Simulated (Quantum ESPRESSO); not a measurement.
# BaTiO3 (Pm-3m): zone-centre phonons, part 2 of 3

Aim: the zone-centre modes of BaTiO3 (Pm-3m).

Quantum ESPRESSO 7.5; DFT LDA, scalar-relativistic, plane waves, PseudoDojo norm-conserving pseudopotentials.

So far. Step 2 (A probe with smearing): A gap of 1.7 eV opens on this mesh, so the crystal is taken as an insulator; the start stands at -8.9 GPa. Step 4 (Ground state): The cell stands at -0.0030 GPa, close enough for phonons. The relaxed cell has a = 3.938 Å (conventional setting).

## Step 5: Linear response at Γ

At q = 0 one unit cell holds all displacements; symmetry groups them into irreducible representations that are solved one by one. The response to a field gives ε∞ and the Born charges, which polar modes need.

ph.in reads:

```
phonons
 &inputph
    prefix='x',
    outdir='./tmp',
    fildyn='g.dyn',
    tr2_ph=1.0d-18,
    epsil=.true.,
 /
0.000000000000 0.000000000000 0.000000000000
```

Run with:

```sh
> OMP_NUM_THREADS=1 mpirun -n 8 ph.x -nk 8 -in ph.in > ph.out
```

Output:

```text
[banners, grids, parts of the stress and lines that vanish by symmetry left out]
[banner, memory and clock lines left out]
Program PHONON v.7.5

     ./tmp/x.save/

     IMPORTANT: XC functional enforced from input :
     Exchange-correlation= PW
                           (   1   4   0   0   0   0   0)
     Any further DFT definition will be discarded
     Please, verify this is what you really want

     G-vector sticks info

     Reading collected, re-writing distributed wavefunctions in ./tmp/

     Number and degeneracy of irreps per q-point
       N         xq(1)         xq(2)         xq(3)   N irreps
       1   0.000000000   0.000000000   0.000000000       5
        3   3   3   3   3

     Calculation of q =    0.0000000   0.0000000   0.0000000

     phonons

     bravais-lattice index     =            0
     lattice parameter (alat)  =       7.4414  a.u.
     unit-cell volume          =     412.0651 (a.u.)^3
     number of atoms/cell      =            5
     number of atomic types    =            3
     kinetic-energy cut-off    =      92.0000  Ry
     charge density cut-off    =     368.0000  Ry
     convergence threshold     =      1.0E-18
     beta                      =       0.7000
     number of iterations used =            4
     Exchange-correlation= PW
                           (   1   4   0   0   0   0   0)

     celldm(1)=    7.44141  celldm(2)=    0.00000  celldm(3)=    0.00000
     celldm(4)=    0.00000  celldm(5)=    0.00000  celldm(6)=    0.00000

     crystal axes: (cart. coord. in units of alat)
               a(1) = (  1.0000  0.0000  0.0000 )
               a(2) = (  0.0000  1.0000  0.0000 )
               a(3) = (  0.0000  0.0000  1.0000 )

     reciprocal axes: (cart. coord. in units 2 pi/alat)
               b(1) = (  1.0000  0.0000  0.0000 )
               b(2) = (  0.0000  1.0000  0.0000 )
               b(3) = (  0.0000  0.0000  1.0000 )

     Atoms inside the unit cell:

     Cartesian axes

     site n.  atom      mass           positions (alat units)
        1  Ba    137.3270   tau(    1) = (    0.50000    0.50000    0.50000  )
        2  Ti     47.8670   tau(    2) = (    0.00000    0.00000    0.00000  )
        3  O      15.9990   tau(    3) = (    0.50000    0.00000    0.00000  )
        4  O      15.9990   tau(    4) = (    0.00000    0.50000    0.00000  )
        5  O      15.9990   tau(    5) = (    0.00000    0.00000    0.50000  )

     Computing dynamical matrix for
                    q = (   0.0000000   0.0000000   0.0000000 )

     49 Sym.Ops. (with q -> -q+G )

     G cutoff =  516.1770  (  49173 G-vectors)     FFT grid: ( 45, 45, 45)
     number of k points=    35
                       cart. coord. in units 2pi/alat
        k(    1) = (   0.0000000   0.0000000   0.0000000), wk =   0.0039062
        k(    2) = (   0.0000000   0.0000000   0.1250000), wk =   0.0234375
        k(    3) = (   0.0000000   0.0000000   0.2500000), wk =   0.0234375
        [... further k-points left out ...]

     PseudoPot. # 1 for Ba read from file:
     ./pseudo/Ba.upf
     Pseudo is Norm-conserving + core correction, Zval = 10.0

     PseudoPot. # 2 for Ti read from file:
     ./pseudo/Ti.upf
     Pseudo is Norm-conserving + core correction, Zval = 12.0

     PseudoPot. # 3 for O  read from file:
     ./pseudo/O.upf
     Pseudo is Norm-conserving + core correction, Zval =  6.0

     Mode symmetry, O_h (m-3m)  point group:

     Electric field:
     Dielectric constant
     Born effective charges as d Force / d E

     Atomic displacements:
     There are    5 irreducible representations

     Representation     1      3 modes -  To be done

     Representation     2      3 modes -  To be done

     Representation     3      3 modes -  To be done

     Representation     4      3 modes -  To be done

     Representation     5      3 modes -  To be done

     Alpha used in Ewald sum =   2.8000

     Electric Fields Calculation

      iter #   1   av.it.:   9.5
      thresh= 1.000E-02 alpha_mix =  0.700 |ddv_scf|^2 =  4.516E-08

      [... iterations left out ...]
      iter #   9   av.it.:  17.4
      thresh= 1.551E-10 alpha_mix =  0.700 |ddv_scf|^2 =  1.861E-19

     End of electric fields calculation

          Dielectric constant in cartesian axis

          (       6.654845478       0.000000000       0.000000000 )
          (       0.000000000       6.654845478       0.000000000 )
          (       0.000000000       0.000000000       6.654845478 )

          Effective charges (d Force / dE) in cartesian axis without acoustic sum rule applied (asr)

           atom    1  Ba    Mean Z*:        2.76517
      Ex  (        2.76517        0.00000        0.00000 )
      Ey  (        0.00000        2.76517        0.00000 )
      Ez  (        0.00000        0.00000        2.76517 )
           atom    2  Ti    Mean Z*:        7.33079
      Ex  (        7.33079        0.00000        0.00000 )
      Ey  (        0.00000        7.33079        0.00000 )
      Ez  (        0.00000        0.00000        7.33079 )
           atom    3  O     Mean Z*:       -3.36590
      Ex  (       -5.76413        0.00000        0.00000 )
      Ey  (        0.00000       -2.16678        0.00000 )
      Ez  (        0.00000        0.00000       -2.16678 )
           atom    4  O     Mean Z*:       -3.36590
      Ex  (       -2.16678        0.00000        0.00000 )
      Ey  (        0.00000       -5.76413        0.00000 )
      Ez  (        0.00000        0.00000       -2.16678 )
           atom    5  O     Mean Z*:       -3.36590
      Ex  (       -2.16678        0.00000        0.00000 )
      Ey  (        0.00000       -2.16678        0.00000 )
      Ez  (        0.00000        0.00000       -5.76413 )

          Effective charges Sum: Mean:       -0.00172
             -0.00172        0.00000        0.00000
              0.00000       -0.00172        0.00000
              0.00000        0.00000       -0.00172

          Effective charges (d Force / dE) in cartesian axis with asr applied:
           atom    1  Ba    Mean Z*:        2.76552
      E*x (        2.76552        0.00000        0.00000 )
      E*y (        0.00000        2.76552        0.00000 )
      E*z (        0.00000        0.00000        2.76552 )
           atom    2  Ti    Mean Z*:        7.33113
      E*x (        7.33113        0.00000        0.00000 )
      E*y (        0.00000        7.33113        0.00000 )
      E*z (        0.00000        0.00000        7.33113 )
           atom    3  O     Mean Z*:       -3.36555
      E*x (       -5.76378        0.00000        0.00000 )
      E*y (        0.00000       -2.16643        0.00000 )
      E*z (        0.00000        0.00000       -2.16643 )
           atom    4  O     Mean Z*:       -3.36555
      E*x (       -2.16643        0.00000        0.00000 )
      E*y (        0.00000       -5.76378        0.00000 )
      E*z (        0.00000        0.00000       -2.16643 )
           atom    5  O     Mean Z*:       -3.36555
      E*x (       -2.16643        0.00000        0.00000 )
      E*y (        0.00000       -2.16643        0.00000 )
      E*z (        0.00000        0.00000       -5.76378 )

     Representation #   1 modes #   1   2   3

     Self-consistent Calculation

      iter #   1   av.it.:   9.4
      thresh= 1.000E-02 alpha_mix =  0.700 |ddv_scf|^2 =  6.247E-07

      [... iterations left out ...]
      iter #   9   av.it.:  18.3
      thresh= 1.649E-10 alpha_mix =  0.700 |ddv_scf|^2 =  1.155E-19

     End of self-consistent calculation

     Convergence has been achieved

     Representation #   2 modes #   4   5   6

     Self-consistent Calculation

      iter #   1   av.it.:  10.2
      thresh= 1.000E-02 alpha_mix =  0.700 |ddv_scf|^2 =  2.002E-06

      [... iterations left out ...]
      iter #   9   av.it.:  17.1
      thresh= 5.353E-10 alpha_mix =  0.700 |ddv_scf|^2 =  1.404E-19

     End of self-consistent calculation

     Convergence has been achieved

     Representation #   3 modes #   7   8   9

     Self-consistent Calculation

      iter #   1   av.it.:   7.7
      thresh= 1.000E-02 alpha_mix =  0.700 |ddv_scf|^2 =  2.943E-07

      [... iterations left out ...]
      iter #   9   av.it.:  16.8
      thresh= 1.712E-10 alpha_mix =  0.700 |ddv_scf|^2 =  4.056E-20

     End of self-consistent calculation

     Convergence has been achieved

     Representation #   4 modes #  10  11  12

     Self-consistent Calculation

      iter #   1   av.it.:   9.2
      thresh= 1.000E-02 alpha_mix =  0.700 |ddv_scf|^2 =  6.940E-07

      [... iterations left out ...]
      iter #   9   av.it.:  18.1
      thresh= 1.168E-10 alpha_mix =  0.700 |ddv_scf|^2 =  6.252E-20

     End of self-consistent calculation

     Convergence has been achieved

     Representation #   5 modes #  13  14  15

     Self-consistent Calculation

      iter #   1   av.it.:   9.1
      thresh= 1.000E-02 alpha_mix =  0.700 |ddv_scf|^2 =  2.403E-07

      [... iterations left out ...]
      iter #   7   av.it.:  18.3
      thresh= 2.130E-10 alpha_mix =  0.700 |ddv_scf|^2 =  8.471E-20

     End of self-consistent calculation

     Convergence has been achieved

     Number of q in the star =    1
     List of q in the star:
          1   0.000000000   0.000000000   0.000000000

          Dielectric constant in cartesian axis

          (       6.654845478       0.000000000       0.000000000 )
          (       0.000000000       6.654845478       0.000000000 )
          (       0.000000000       0.000000000       6.654845478 )

          Effective charges (d Force / dE) in cartesian axis without acoustic sum rule applied (asr)

           atom    1  Ba    Mean Z*:        2.76517
      Ex  (        2.76517        0.00000        0.00000 )
      Ey  (        0.00000        2.76517        0.00000 )
      Ez  (        0.00000        0.00000        2.76517 )
           atom    2  Ti    Mean Z*:        7.33079
      Ex  (        7.33079        0.00000        0.00000 )
      Ey  (        0.00000        7.33079        0.00000 )
      Ez  (        0.00000        0.00000        7.33079 )
           atom    3  O     Mean Z*:       -3.36590
      Ex  (       -5.76413        0.00000        0.00000 )
      Ey  (        0.00000       -2.16678        0.00000 )
      Ez  (        0.00000        0.00000       -2.16678 )
           atom    4  O     Mean Z*:       -3.36590
      Ex  (       -2.16678        0.00000        0.00000 )
      Ey  (        0.00000       -5.76413        0.00000 )
      Ez  (        0.00000        0.00000       -2.16678 )
           atom    5  O     Mean Z*:       -3.36590
      Ex  (       -2.16678        0.00000        0.00000 )
      Ey  (        0.00000       -2.16678        0.00000 )
      Ez  (        0.00000        0.00000       -5.76413 )

          Effective charges Sum: Mean:       -0.00172
             -0.00172        0.00000        0.00000
              0.00000       -0.00172        0.00000
              0.00000        0.00000       -0.00172

          Effective charges (d Force / dE) in cartesian axis with asr applied:
           atom    1  Ba    Mean Z*:        2.76552
      E*x (        2.76552        0.00000        0.00000 )
      E*y (        0.00000        2.76552        0.00000 )
      E*z (        0.00000        0.00000        2.76552 )
           atom    2  Ti    Mean Z*:        7.33113
      E*x (        7.33113        0.00000        0.00000 )
      E*y (        0.00000        7.33113        0.00000 )
      E*z (        0.00000        0.00000        7.33113 )
           atom    3  O     Mean Z*:       -3.36555
      E*x (       -5.76378        0.00000        0.00000 )
      E*y (        0.00000       -2.16643        0.00000 )
      E*z (        0.00000        0.00000       -2.16643 )
           atom    4  O     Mean Z*:       -3.36555
      E*x (       -2.16643        0.00000        0.00000 )
      E*y (        0.00000       -5.76378        0.00000 )
      E*z (        0.00000        0.00000       -2.16643 )
           atom    5  O     Mean Z*:       -3.36555
      E*x (       -2.16643        0.00000        0.00000 )
      E*y (        0.00000       -2.16643        0.00000 )
      E*z (        0.00000        0.00000       -5.76378 )

     Diagonalizing the dynamical matrix

     q = (    0.000000000   0.000000000   0.000000000 )

 **************************************************************************
     freq (    1) =      -4.580733 [THz] =    -152.796793 [cm-1]
     freq (    2) =      -4.580733 [THz] =    -152.796793 [cm-1]
     freq (    3) =      -4.580733 [THz] =    -152.796793 [cm-1]
     freq (    4) =      -0.007942 [THz] =      -0.264909 [cm-1]
     freq (    5) =      -0.007942 [THz] =      -0.264909 [cm-1]
     freq (    6) =      -0.007942 [THz] =      -0.264909 [cm-1]
     freq (    7) =       5.507940 [THz] =     183.725097 [cm-1]
     freq (    8) =       5.507940 [THz] =     183.725097 [cm-1]
     freq (    9) =       5.507940 [THz] =     183.725097 [cm-1]
     freq (   10) =       8.652921 [THz] =     288.630365 [cm-1]
     freq (   11) =       8.652921 [THz] =     288.630365 [cm-1]
     freq (   12) =       8.652921 [THz] =     288.630365 [cm-1]
     freq (   13) =      14.397570 [THz] =     480.251226 [cm-1]
     freq (   14) =      14.397570 [THz] =     480.251226 [cm-1]
     freq (   15) =      14.397570 [THz] =     480.251226 [cm-1]
 **************************************************************************

     Mode symmetry, O_h (m-3m)  point group:

     freq (   1-   3) =       -152.8  [cm-1]   --> T_1u G_15  G_4- I
     freq (   4-   6) =         -0.3  [cm-1]   --> T_1u G_15  G_4- I
     freq (   7-   9) =        183.7  [cm-1]   --> T_1u G_15  G_4- I
     freq (  10-  12) =        288.6  [cm-1]   --> T_2u G_25  G_5-
     freq (  13-  15) =        480.3  [cm-1]   --> T_1u G_15  G_4- I
```

It took 23 min on 8 MPI ranks of Arm Neoverse N1, shared host.

Numbers from this step:

| Property | Result |
| --- | --- |
| miss of the charge sum rule | 0.001730 e |
| largest acoustic frequency at the zone centre before the sum rule | -0.26 cm⁻¹ |
| highest optical zone-centre mode (no LO-TO term) | 480.2 cm⁻¹ |
| lowest optical zone-centre mode | -152.8 cm⁻¹ |
| mean high-frequency dielectric constant | 6.655 |
| largest Born charge in size (third of the trace) | 7.331 e |

Born charge (rows field, columns displacement), before the sum rule (e), principal values of the symmetric part by kind of site:

```
atom  atoms with these values    low  middle   high   mean
 Ba1                        1   2.77    2.77   2.77   2.77
 Ti2                        1   7.33    7.33   7.33   7.33
  O3                        3  -5.76   -2.17  -2.17  -3.37
```

In full for O3:

```
-5.76  0.00  0.00
 0.00 -2.17  0.00
 0.00  0.00 -2.17
```

High-frequency dielectric tensor:

```
6.65 0.00 0.00
0.00 6.65 0.00
0.00 0.00 6.65
```

The acoustic modes at Γ come out as far as 0.3 cm⁻¹ from zero, where they should vanish, a small numerical error; the Born charges miss their sum rule by 0.0017 e, which is good. The lowest optical mode is imaginary, 153i cm⁻¹, an instability at this level and on this k mesh.

(Part 2 of 3 ends here.)

[Host names and launcher messages were left out of these logs when they were recorded.]

[Logs are printed without paths, hosts, clocks, repeated set-up lines and the standing remarks that a program may print on its own settings, such as how far it seeks lower states.]

[Hosts, paths, dates, database ids (printed as entryN), source tags and the programs' standing remarks are cut or masked in the printed files.]
